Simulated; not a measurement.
## The 1T-SnI2 monolayer under a gate

How does the 1T-SnI2 monolayer take up charge from its gate?

Calculated with an electronic-structure code; plane-wave DFT, PBE-D3(BJ), built-in PAW.

## Step 1: Starting point

The cell holds 3 atoms: 2 I and 1 Sn. Its edges and angles: a = 4.590 Å, b = 4.590 Å, c = 34.589 Å, α = 90.0°, β = 90.0°, γ = 120.0°. Vacuum lies along c.

## Step 2: Relaxing the slab

The starting cell is a guess, so the in-plane lattice and the atoms are relaxed first, with the slab cut off from its images along the normal.

File input.yaml:

```yaml
crystal:
  lattice:
    - [4.59, 0.0, 0.0]
    - [-2.295, 3.9750566034, 0.0]
    - [0.0, 0.0, 34.5888543835]
  atoms:
    - { symbol: I, position: [0.6666666667, 0.3333333333, 0.4741411733] }
    - { symbol: Sn, position: [0.0, 0.0, 0.5] }
    - { symbol: I, position: [0.3333333333, 0.6666666667, 0.5258588267] }
  periodic: [true, true, false]
kpoints:
  mp_grid: { grid: [12, 12, 1] }
hamiltonian:
  xc: pbe
  dispersion: d3bj
scf:
  occupations: { method: fermi_dirac, width: 0.05 }
  convergence: { dr2_threshold: 1.0e-09 }
relax:
  f_tol: 0.004
  max_steps: 90
  cell: {}
output:
  write_potential: true
  write_density: true
  volumetric_format: npy
```

Launch:

```bash
$ dft run input.yaml --threads 4 --pin off --max-ram 12288MiB --backend cpu --events-out ev --progress --plain --runs-dir out
```

Numbers of over 12 decimals in the logs are rounded to 6 here.

Output:

```text
Warning: relax.cell: scf.convergence.dr2_threshold = 1e-9 eV is looser than the 2.15862920333e-10 eV advised for a relaxation that steers and ends on the stress (1e-10 eV for each atom of the cell: 3, times the square of relax.cell.stress_2d_tol = 0.05 N/m over 11.8 Å (the atoms' height at the walk's start and 5 Å past either face), 4.241e-2 GPa, over a crystal's default 0.05). What an SCF threshold leaves in a stress goes as its square root, and in the free energy as the threshold itself, and one threshold admits the most on a small cell: [figures from the program's tests cut] Set scf.convergence.dr2_threshold to 2.15862920333e-10 eV or tighter. [rest of the remark cut]
Engine: dft, aarch64-unknown-linux-gnu
Pseudopotentials: kind: paw
Pseudopotential: I, paw, valence charge 17, recommended cutoff 420 eV (normal), I.paw
Pseudopotential: Sn, paw, valence charge 14, recommended cutoff 420 eV (normal), Sn.paw
Functional definition: PBE
  parameter kappa = 0.804
  parameter beta = 0.066725
  exchange = pbe_x(kappa = kappa, mu = beta*pi^2/3)
  correlation = pbe_c(beta = beta)
Crystal: 3 atoms, lattice volume = 631.091 Å³
Basis set: ecut = 420 eV, 12433 PW (Γ), exchange–correlation on 64×64×480 points (8 copies of the dense FFT grid, shifted against one another)
Bands: 29, of which v1, the nominal top of the filled ones, is band 24 counted from 1 (23 counted from 0)
Symmetry: 12 space group operations
Space group: P-3m1 (ITA 164), of the structure as read, at distance tolerance 8.6e-5 Å
k-points: 19 of 144
Non-local potential: I, projectors of the file, l = 0: 2, l = 1: 2, l = 2: 2, l = 3: 2
Non-local potential: Sn, projectors of the file, l = 0: 2, l = 1: 2, l = 2: 2, l = 3: 2
PAW form: soft (Blöchl's): semilocal exchange-correlation on the pseudo side does not see the compensation charge
PAW one-centre angular grid: I, 590 points (default); XC on 64 Gauss nodes
PAW one-centre angular grid: Sn, 590 points (default); XC on 64 Gauss nodes
Initial density: superposition of atomic densities (neutral atoms: chi_scale 0, normalization atom), corrected by the library's trained network
Initial wavefunctions: pseudopotential atomic-orbital guess
Functional: x = pbe(κ = 0.804, μ = 0.219515), c = pbe(β = 0.066725)
SCF iter   1: F=—  HF=-21048.634666 eV  |F-HF|=—  |Δ(HF+E_count)|=         —  Δρ=1.11e-3  dr2=6.37e-3  ethr=1.77e-3  ⟨swp⟩=16.3  Hψ=4224  notcnv=0
preconditioner: auto → Resta (q_TF=auto, 1.776 Å⁻¹)  ε∞=1.4  [insulator: Δε(μ)=0.953 eV  Ē_g=8.827 eV  σ=0.050 eV  W_gap=1.00  n_scr=72 (ndim 8)  ℏωp=5.9 eV  f_vac=0.828  D(μ)=0.00/eV (n_scr^D=0)  ε∞_Penn≈1.4  vacuum switching on, ρ_ref=5.7e-3 e/Å³]
SCF iter   2: F=—  HF=-21048.636028 eV  |F-HF|=—  |Δ(HF+E_count)|=   1.36e-3  Δρ=6.16e-4  dr2=1.41e-3  ethr=1.33e-5  ⟨swp⟩=4.0  Hψ=1628  notcnv=0  defer=5
SCF iter   3: F=—  HF=-21048.637646 eV  |F-HF|=—  |Δ(HF+E_count)|=   1.62e-3  Δρ=1.33e-4  dr2=9.67e-5  ethr=2.95e-6  ⟨swp⟩=4.8  Hψ=1333  notcnv=0  defer=5
SCF iter   4: F=—  HF=-21048.637738 eV  |F-HF|=—  |Δ(HF+E_count)|=   9.18e-5  Δρ=3.41e-5  dr2=4.77e-6  ethr=2.01e-7  ⟨swp⟩=4.4  Hψ=1602  notcnv=0  defer=5
SCF iter   5: F=—  HF=-21048.637809 eV  |F-HF|=—  |Δ(HF+E_count)|=   7.11e-5  Δρ=9.69e-6  dr2=7.18e-7  ethr=9.94e-9  ⟨swp⟩=2.9  Hψ=1065  notcnv=0  defer=5
SCF iter   6: F=—  HF=-21048.637809 eV  |F-HF|=—  |Δ(HF+E_count)|=   3.37e-7  Δρ=3.24e-6  dr2=9.56e-8  ethr=1.50e-9  ⟨swp⟩=3.1  Hψ=1177  notcnv=0  defer=5
SCF iter   7: F=—  HF=-21048.637809 eV  |F-HF|=—  |Δ(HF+E_count)|=   8.31e-9  Δρ=5.23e-7  dr2=1.70e-9  ethr=1.99e-10  ⟨swp⟩=2.9  Hψ=1154  notcnv=0  defer=5
SCF iter   8: F=-21048.637809 eV  HF=-21048.637809 eV  |F-HF|=1.41e-9  |Δ(HF+E_count)|=   1.92e-8  Δρ=1.80e-7  dr2=2.80e-10  ethr=2.08e-12  ⟨swp⟩=13.3  Hψ=4226  notcnv=0
SCF 1 converged in 8 iterations: F = -21048.637809 eV  dr2 = 2.80e-10
  greatest PAW one-centre occupation: 0.999 electrons in one spin orbital (limit 2), on the I atom at site 2 (counted from 0), in its partial waves of l = 2
relax step   1: F+E_penalty+E_count = -21048.63780913 eV  Δ(F+E_penalty+E_count) = +0.000e0 eV  max|allowed force component| = 4.184e0 eV/Å  Δτ_max = 0.0000 Å  P = +16.012 N/m  Ω = 631.091 Å³  fix = [c, alpha, beta]  reactions: c +0.000 N/m  (8 SCF iters, accepted)
Crystal: 3 atoms, lattice volume = 645.654 Å³
Basis set: ecut = 420 eV, 12673 PW (Γ), exchange–correlation on 64×64×480 points (8 copies of the dense FFT grid, shifted against one another)
Initial density: handed on by an earlier stage of this run
Initial wavefunctions: those handed on with the density
iter 1 solved again at ethr=7.85e-5 eV; its pass at ethr=3.10e-3 eV (dr2=3.77e-2 eV) is discarded
SCF iter   1: F=—  HF=-21050.355857 eV  |F-HF|=—  |Δ(HF+E_count)|=         —  Δρ=1.56e-3  dr2=3.80e-2  ethr=7.85e-5  ⟨swp⟩=3.3  Hψ=4362  notcnv=0
preconditioner: auto → Resta (q_TF=auto, 1.769 Å⁻¹)  ε∞=1.4  [insulator: Δε(μ)=1.223 eV  Ē_g=9.573 eV  σ=0.050 eV  W_gap=1.00  n_scr=72 (ndim 8)  ℏωp=6.2 eV  f_vac=0.821  D(μ)=0.00/eV (n_scr^D=0)  ε∞_Penn≈1.4  vacuum switching on, ρ_ref=6.6e-3 e/Å³]
SCF iter   2: F=—  HF=-21050.345561 eV  |F-HF|=—  |Δ(HF+E_count)|=   1.03e-2  Δρ=7.02e-4  dr2=2.15e-3  ethr=7.85e-5  ⟨swp⟩=3.7  Hψ=1026  notcnv=0
SCF iter   3: F=—  HF=-21050.345281 eV  |F-HF|=—  |Δ(HF+E_count)|=   2.80e-4  Δρ=2.99e-4  dr2=3.89e-4  ethr=4.47e-6  ⟨swp⟩=3.2  Hψ=1149  notcnv=0
SCF iter   4: F=—  HF=-21050.345396 eV  |F-HF|=—  |Δ(HF+E_count)|=   1.14e-4  Δρ=6.87e-5  dr2=1.62e-5  ethr=8.10e-7  ⟨swp⟩=2.4  Hψ=1006  notcnv=0
SCF iter   5: F=—  HF=-21050.345409 eV  |F-HF|=—  |Δ(HF+E_count)|=   1.37e-5  Δρ=1.81e-5  dr2=2.36e-6  ethr=3.38e-8  ⟨swp⟩=3.7  Hψ=1343  notcnv=0
SCF iter   6: F=—  HF=-21050.345475 eV  |F-HF|=—  |Δ(HF+E_count)|=   6.53e-5  Δρ=3.20e-6  dr2=4.38e-8  ethr=4.91e-9  ⟨swp⟩=3.4  Hψ=1136  notcnv=0
SCF iter   7: F=—  HF=-21050.345475 eV  |F-HF|=—  |Δ(HF+E_count)|=   4.38e-8  Δρ=1.39e-6  dr2=7.31e-9  ethr=9.12e-11  ⟨swp⟩=3.0  Hψ=1166  notcnv=0
SCF iter   8: F=-21050.345475 eV  HF=-21050.345475 eV  |F-HF|=1.50e-9  |Δ(HF+E_count)|=   4.86e-9  Δρ=1.90e-7  dr2=2.27e-10  ethr=2.08e-12  ⟨swp⟩=10.1  Hψ=4375  notcnv=0
SCF 2 converged in 8 iterations: F = -21050.345475 eV  dr2 = 2.27e-10
relax step   2: F+E_penalty+E_count = -21050.34547463 eV  Δ(F+E_penalty+E_count) = -1.708e0 eV  max|allowed force component| = 2.885e0 eV/Å  Δτ_max = 0.1962 Å  P = +9.052 N/m  Ω = 645.654 Å³  energy of the carried Pulay correction = -5.927e-4 eV  fix = [c, alpha, beta]  reactions: c +0.000 N/m  (8 SCF iters, accepted)
Crystal: 3 atoms, lattice volume = 653.522 Å³
[...]
SCF 3 converged in 7 iterations: F = -21051.360450 eV  dr2 = 7.98e-10
relax step   3: F+E_penalty+E_count = -21051.36045040 eV  Δ(F+E_penalty+E_count) = -1.015e0 eV  max|allowed force component| = 1.854e0 eV/Å  Δτ_max = 0.1949 Å  P = +4.666 N/m  Ω = 653.522 Å³  energy of the carried Pulay correction = -9.073e-4 eV  fix = [c, alpha, beta]  reactions: c +0.000 N/m  (7 SCF iters, accepted)
[... from here on, the SCF cycles and remarks between the steps are left out ...]
relax step   4: F+E_penalty+E_count = -21051.93465697 eV  Δ(F+E_penalty+E_count) = -5.742e-1 eV  max|allowed force component| = 9.989e-1 eV/Å  Δτ_max = 0.1949 Å  P = +1.744 N/m  Ω = 657.383 Å³  energy of the carried Pulay correction = -1.060e-3 eV  fix = [c, alpha, beta]  reactions: c +0.000 N/m  (8 SCF iters, accepted)
relax step   5: F+E_penalty+E_count = -21052.18286104 eV  Δ(F+E_penalty+E_count) = -2.482e-1 eV  max|allowed force component| = 3.209e-1 eV/Å  Δτ_max = 0.1948 Å  P = -0.051 N/m  Ω = 652.663 Å³  energy of the carried Pulay correction = -8.731e-4 eV  fix = [c, alpha, beta]  reactions: c -0.000 N/m  (8 SCF iters, accepted)
relax step   6: F+E_penalty+E_count = -21052.23647573 eV  Δ(F+E_penalty+E_count) = -5.361e-2 eV  max|allowed force component| = 1.399e-2 eV/Å  Δτ_max = 0.1366 Å  P = -0.596 N/m  Ω = 634.415 Å³  energy of the carried Pulay correction = -1.365e-4 eV  fix = [c, alpha, beta]  reactions: c -0.000 N/m  (8 SCF iters, accepted)
relax step   7: F+E_penalty+E_count = -21052.24733298 eV  Δ(F+E_penalty+E_count) = -1.086e-2 eV  max|allowed force component| = 7.003e-2 eV/Å  Δτ_max = 0.0438 Å  P = -0.522 N/m  Ω = 620.623 Å³  energy of the carried Pulay correction = +4.346e-4 eV  fix = [c, alpha, beta]  reactions: c -0.000 N/m  (7 SCF iters, accepted)
relax step   8: F+E_penalty+E_count = -21052.25576392 eV  Δ(F+E_penalty+E_count) = -8.431e-3 eV  max|allowed force component| = 5.230e-2 eV/Å  Δτ_max = 0.0029 Å  P = +0.006 N/m  Ω = 604.493 Å³  energy of the carried Pulay correction = +1.119e-3 eV  fix = [c, alpha, beta]  reactions: c +0.000 N/m  (8 SCF iters, accepted)
relax step   9: F+E_penalty+E_count = -21052.25726594 eV  Δ(F+E_penalty+E_count) = -1.502e-3 eV  max|allowed force component| = 1.039e-3 eV/Å  Δτ_max = 0.0232 Å  P = -0.041 N/m  Ω = 600.316 Å³  energy of the carried Pulay correction = +1.299e-3 eV  fix = [c, alpha, beta]  reactions: c -0.000 N/m  (8 SCF iters, accepted)
relax step  10: F+E_penalty+E_count = -21052.25744139 eV  Δ(F+E_penalty+E_count) = -1.755e-4 eV  max|allowed force component| = 2.608e-4 eV/Å  Δτ_max = 0.0043 Å  P = +0.003 N/m  Ω = 598.011 Å³  energy of the carried Pulay correction = +1.398e-3 eV  fix = [c, alpha, beta]  reactions: c +0.000 N/m  (6 SCF iters, accepted)
Basis set: ecut = 420 eV, 11701 PW (Γ), exchange–correlation on 60×60×480 points (8 copies of the dense FFT grid, shifted against one another)
Initial wavefunctions: pseudopotential atomic-orbital guess (no wavefunctions were taken with the density)
iter 1 solved again at ethr=4.61e-6 eV; its pass at ethr=3.10e-3 eV (dr2=2.21e-3 eV) is discarded
SCF iter   1: F=—  HF=-21052.256655 eV  |F-HF|=—  |Δ(HF+E_count)|=         —  Δρ=1.77e-5  dr2=3.20e-7  ethr=4.61e-6  ⟨swp⟩=4.4  Hψ=5532  notcnv=0
eigensolver tolerance schedule: the retry pair's looser diagonalisation over-reported the residual by 6908.74 of it (diagonalisation noise at an unbounded share of the residual, at the tolerance the schedule requests for it); recorded, not acted on — ethr = c·dr2/N_el stays at c = 1.0e-1
preconditioner: auto → Resta (q_TF=auto, 1.792 Å⁻¹)  ε∞=1.5  [insulator: Δε(μ)=2.111 eV  Ē_g=8.818 eV  σ=0.050 eV  W_gap=1.00  n_scr=72 (ndim 8)  ℏωp=6.4 eV  f_vac=0.779  D(μ)=0.00/eV (n_scr^D=0)  ε∞_Penn≈1.5  vacuum switching on, ρ_ref=5.6e-3 e/Å³]
SCF iter   2: F=—  HF=-21052.256724 eV  |F-HF|=—  |Δ(HF+E_count)|=   6.89e-5  Δρ=8.85e-6  dr2=9.31e-8  ethr=6.67e-10  ⟨swp⟩=4.5  Hψ=1519  notcnv=0
SCF iter   3: F=—  HF=-21052.256725 eV  |F-HF|=—  |Δ(HF+E_count)|=   1.39e-7  Δρ=2.48e-6  dr2=1.04e-8  ethr=1.94e-10  ⟨swp⟩=3.0  Hψ=1137  notcnv=0
SCF iter   4: F=—  HF=-21052.256725 eV  |F-HF|=—  |Δ(HF+E_count)|=   1.38e-8  Δρ=5.29e-7  dr2=6.19e-9  ethr=2.16e-11  ⟨swp⟩=2.7  Hψ=928  notcnv=0
SCF iter   5: F=-21052.256725 eV  HF=-21052.256725 eV  |F-HF|=2.22e-10  |Δ(HF+E_count)|=  8.04e-10  Δρ=1.92e-7  dr2=1.30e-10  ethr=2.08e-12  ⟨swp⟩=14.8  Hψ=4398  notcnv=0
SCF 11 converged in 5 iterations: F = -21052.256725 eV  dr2 = 1.30e-10
relax step  11: F+E_penalty+E_count = -21052.25672453 eV  Δ(F+E_penalty+E_count) = +7.169e-4 eV  max|allowed force component| = 3.720e-4 eV/Å  Δτ_max = 0.0000 Å  P = -0.009 N/m  Ω = 598.011 Å³  fix = [c, alpha, beta]  reactions: c -0.000 N/m  stress off target by 9.20e-3 N/m on what of the cell is left free  SCF on the basis re-selected at this cell (its energy is not comparable with the rows above)  (5 SCF iters)
basis re-selected at this cell: Δ(F+E_penalty+E_count) = +7.169e-4 eV, ΔP = -0.012 N/m vs the last step (what re-selecting the basis moved, of the pressure what is left beyond the Pulay correction that the steps carried, after the strain that the cell walked since its last selection, with what the two solves' SCF thresholds leave and, on support functions, any second-order correction that the steps lacked; it is no measure of the basis error at this ecutwfc). The dense FFT grid was sized anew with the basis: this SCF ran on 30×30×240 points, the steps before it on 32×32×240, so part of this shift can come from that change (see relax.cell in the input reference). [rest of the remark cut]
SCF converged after 5 iterations
Free energy (F): -21052.256725 eV
Harris-Foulkes:  -21052.256725 eV  (|F-HF|=2.22e-10)
Internal energy: -21052.256725 eV  (E = F + TS)
E sigma→0 (E₀):  -21052.256725 eV
Fermi energy:    -4.724164 eV
--- Per-component energies (eV) ---
  E_band       = -1452.724596
  E_kinetic    = 561.018877
  E_local      = -86329.544248  (includes V_loc(G=0)·N_el)
  E_nonlocal   = -215.209048
  E_hartree    = 43031.387674
  E_xc         = -638.922679
  E_vxc        = -352.766769  (∫ρ·V_xc dr)
  E_paw        = -13763.100288  (= ΣΔE_a)
  E_vpaw       = -1178.997915  (= ΣTr[D̂ρ^β])
  E_aug_tail   = -0.000039  (compensation charges beyond the density's cutoff)
  E_ewald      = 36302.763957
  E_disp       = -0.650930  (pairwise vdW)
  E_smearing   = -0.000000  (= −TS)
  E_closure    = 0.000000  (closes the sum)
  Σ components = -21052.256725   (vs F -21052.256725, Δ=0.00e0)
--- Forces (eV/Å), atoms counted from 1 ---
  atom   1  I      0.00000000     0.00000000    -0.00037204
  atom   2  Sn     0.00000000     0.00000000     0.00000000
  atom   3  I     -0.00000000    -0.00000000     0.00037204
  max |Σ_I F_I| component: 1.85e-32 eV/Å
--- 2D stress c σ (N/m, compression-positive) ---
       -0.009197       0.000000       0.000000
        0.000000      -0.009197      -0.000000
        0.000000      -0.000000      -0.000000
  P = ½ c Tr σ = -0.0092 N/m
--- Band table (eV; the first three rows and the last of 19) ---
  k-point 0: bands = [... 20 lower, -7.0464, -6.8671, -6.8671, -6.2161, -3.7505, -2.9142, -2.9142, -0.5731, ... 1 higher]
  k-point 1: bands = [... 20 lower, -7.1645, -7.0453, -6.8364, -6.0118, -3.5249, -2.9586, -2.8444, -0.4496, ... 1 higher]
  k-point 2: bands = [... 20 lower, -7.3863, -7.3414, -6.8411, -5.8615, -3.2881, -2.7277, -2.6776, -0.3333, ... 1 higher]
  k-point 18: bands = [... 20 lower, -8.6288, -7.3411, -7.3411, -6.0770, -2.4742, -2.4742, -1.8237, 0.9777, ... 1 higher]
--- Relaxed structure (10 steps of the walk, 10 accepted, 1 SCFs on fresh bases) ---
  F+E_penalty+E_count = -21052.25672453 eV   max|allowed force component| = 3.720e-4 eV/Å   (the final SCF, on the basis selected at the relaxed cell)
  cell:  # Å, volume = 598.0110 Å³
    - [4.468082, 0.0, 0]
    - [-2.234041, 3.869473, 0]
    - [0, 0, 34.5888543835]
  atoms:
    - { symbol: I, position: [0.666667, 0.333333, 0.445647] }
    - { symbol: Sn, position: [0, 0, 0.5] }
    - { symbol: I, position: [0.333333, 0.666667, 0.554353] }
```

Wall time 64 s (4 threads of Arm Neoverse V1, shared host); peak memory 1.1 GiB.

The steps of the relaxation:

```tsv
step	energy less that of the first step (eV)	largest force component (eV/Å)	volume (Å³)
1	0.0000	4.1844	631.09
2	-1.7077	2.8854	645.65
3	-2.7226	1.8543	653.52
4	-3.2968	0.9989	657.38
5	-3.5451	0.3209	652.66
6	-3.5987	0.0140	634.42
7	-3.6095	0.0700	620.62
8	-3.6180	0.0523	604.49
9	-3.6195	0.0010	600.32
10	-3.6196	0.0003	598.01
11*	-3.6189	0.0004	598.01
```

Relaxation steps marked * repeat the geometry before them on a plane-wave basis chosen anew for their cell, so energy and pressure can jump there.

The run keeps the 12 symmetry operations that it works with, so distortions that break them were not tested.

```tsv
cell as run	before	after	change
a (Å)	4.590	4.468	-2.7 %
b (Å)	4.590	4.468	-2.7 %
```

The atoms that moved most (Å, along periodic axes as changes of fractional coordinates times the final cell, across vacuum about the mean position):

```tsv
atom	dx	dy	dz	length
I1	0.000	0.000	-0.986	0.986
I3	0.000	0.000	0.986	0.986
```

Final coordinates:

```cif
data_structure
_symmetry_space_group_name_H-M 'P 1'
_symmetry_Int_Tables_number 1
_cell_length_a 4.4681
_cell_length_b 4.4681
_cell_length_c 34.5889
_cell_angle_alpha 90.000
_cell_angle_beta 90.000
_cell_angle_gamma 120.000
_cell_volume 598.01
loop_
_atom_site_label
_atom_site_type_symbol
_atom_site_fract_x
_atom_site_fract_y
_atom_site_fract_z
_atom_site_occupancy
I1 I 0.66667 0.33333 0.44565 1
Sn2 Sn 0.00000 0.00000 0.50000 1
I3 I 0.33333 0.66667 0.55435 1
```

This step gave:

```
gap on the k-mesh : 2.111 eV
```

The lattice constant a goes from 4.590 to 4.468 Å.

[end of part 1 of 3]

[Logs are printed without paths, hosts, clocks, repeated set-up lines and the standing remarks that a program may print on its own settings, such as how far it seeks lower states.]

[Hosts, paths, dates, database ids (printed as entryN), source tags and the programs' standing remarks are cut or masked in the printed files.]

[Maps of the electrostatic potential energy from the program leave out the sawtooth potential of an applied field or a dipole correction, so their vacuum need not be flat; planar profiles and work functions include it.]
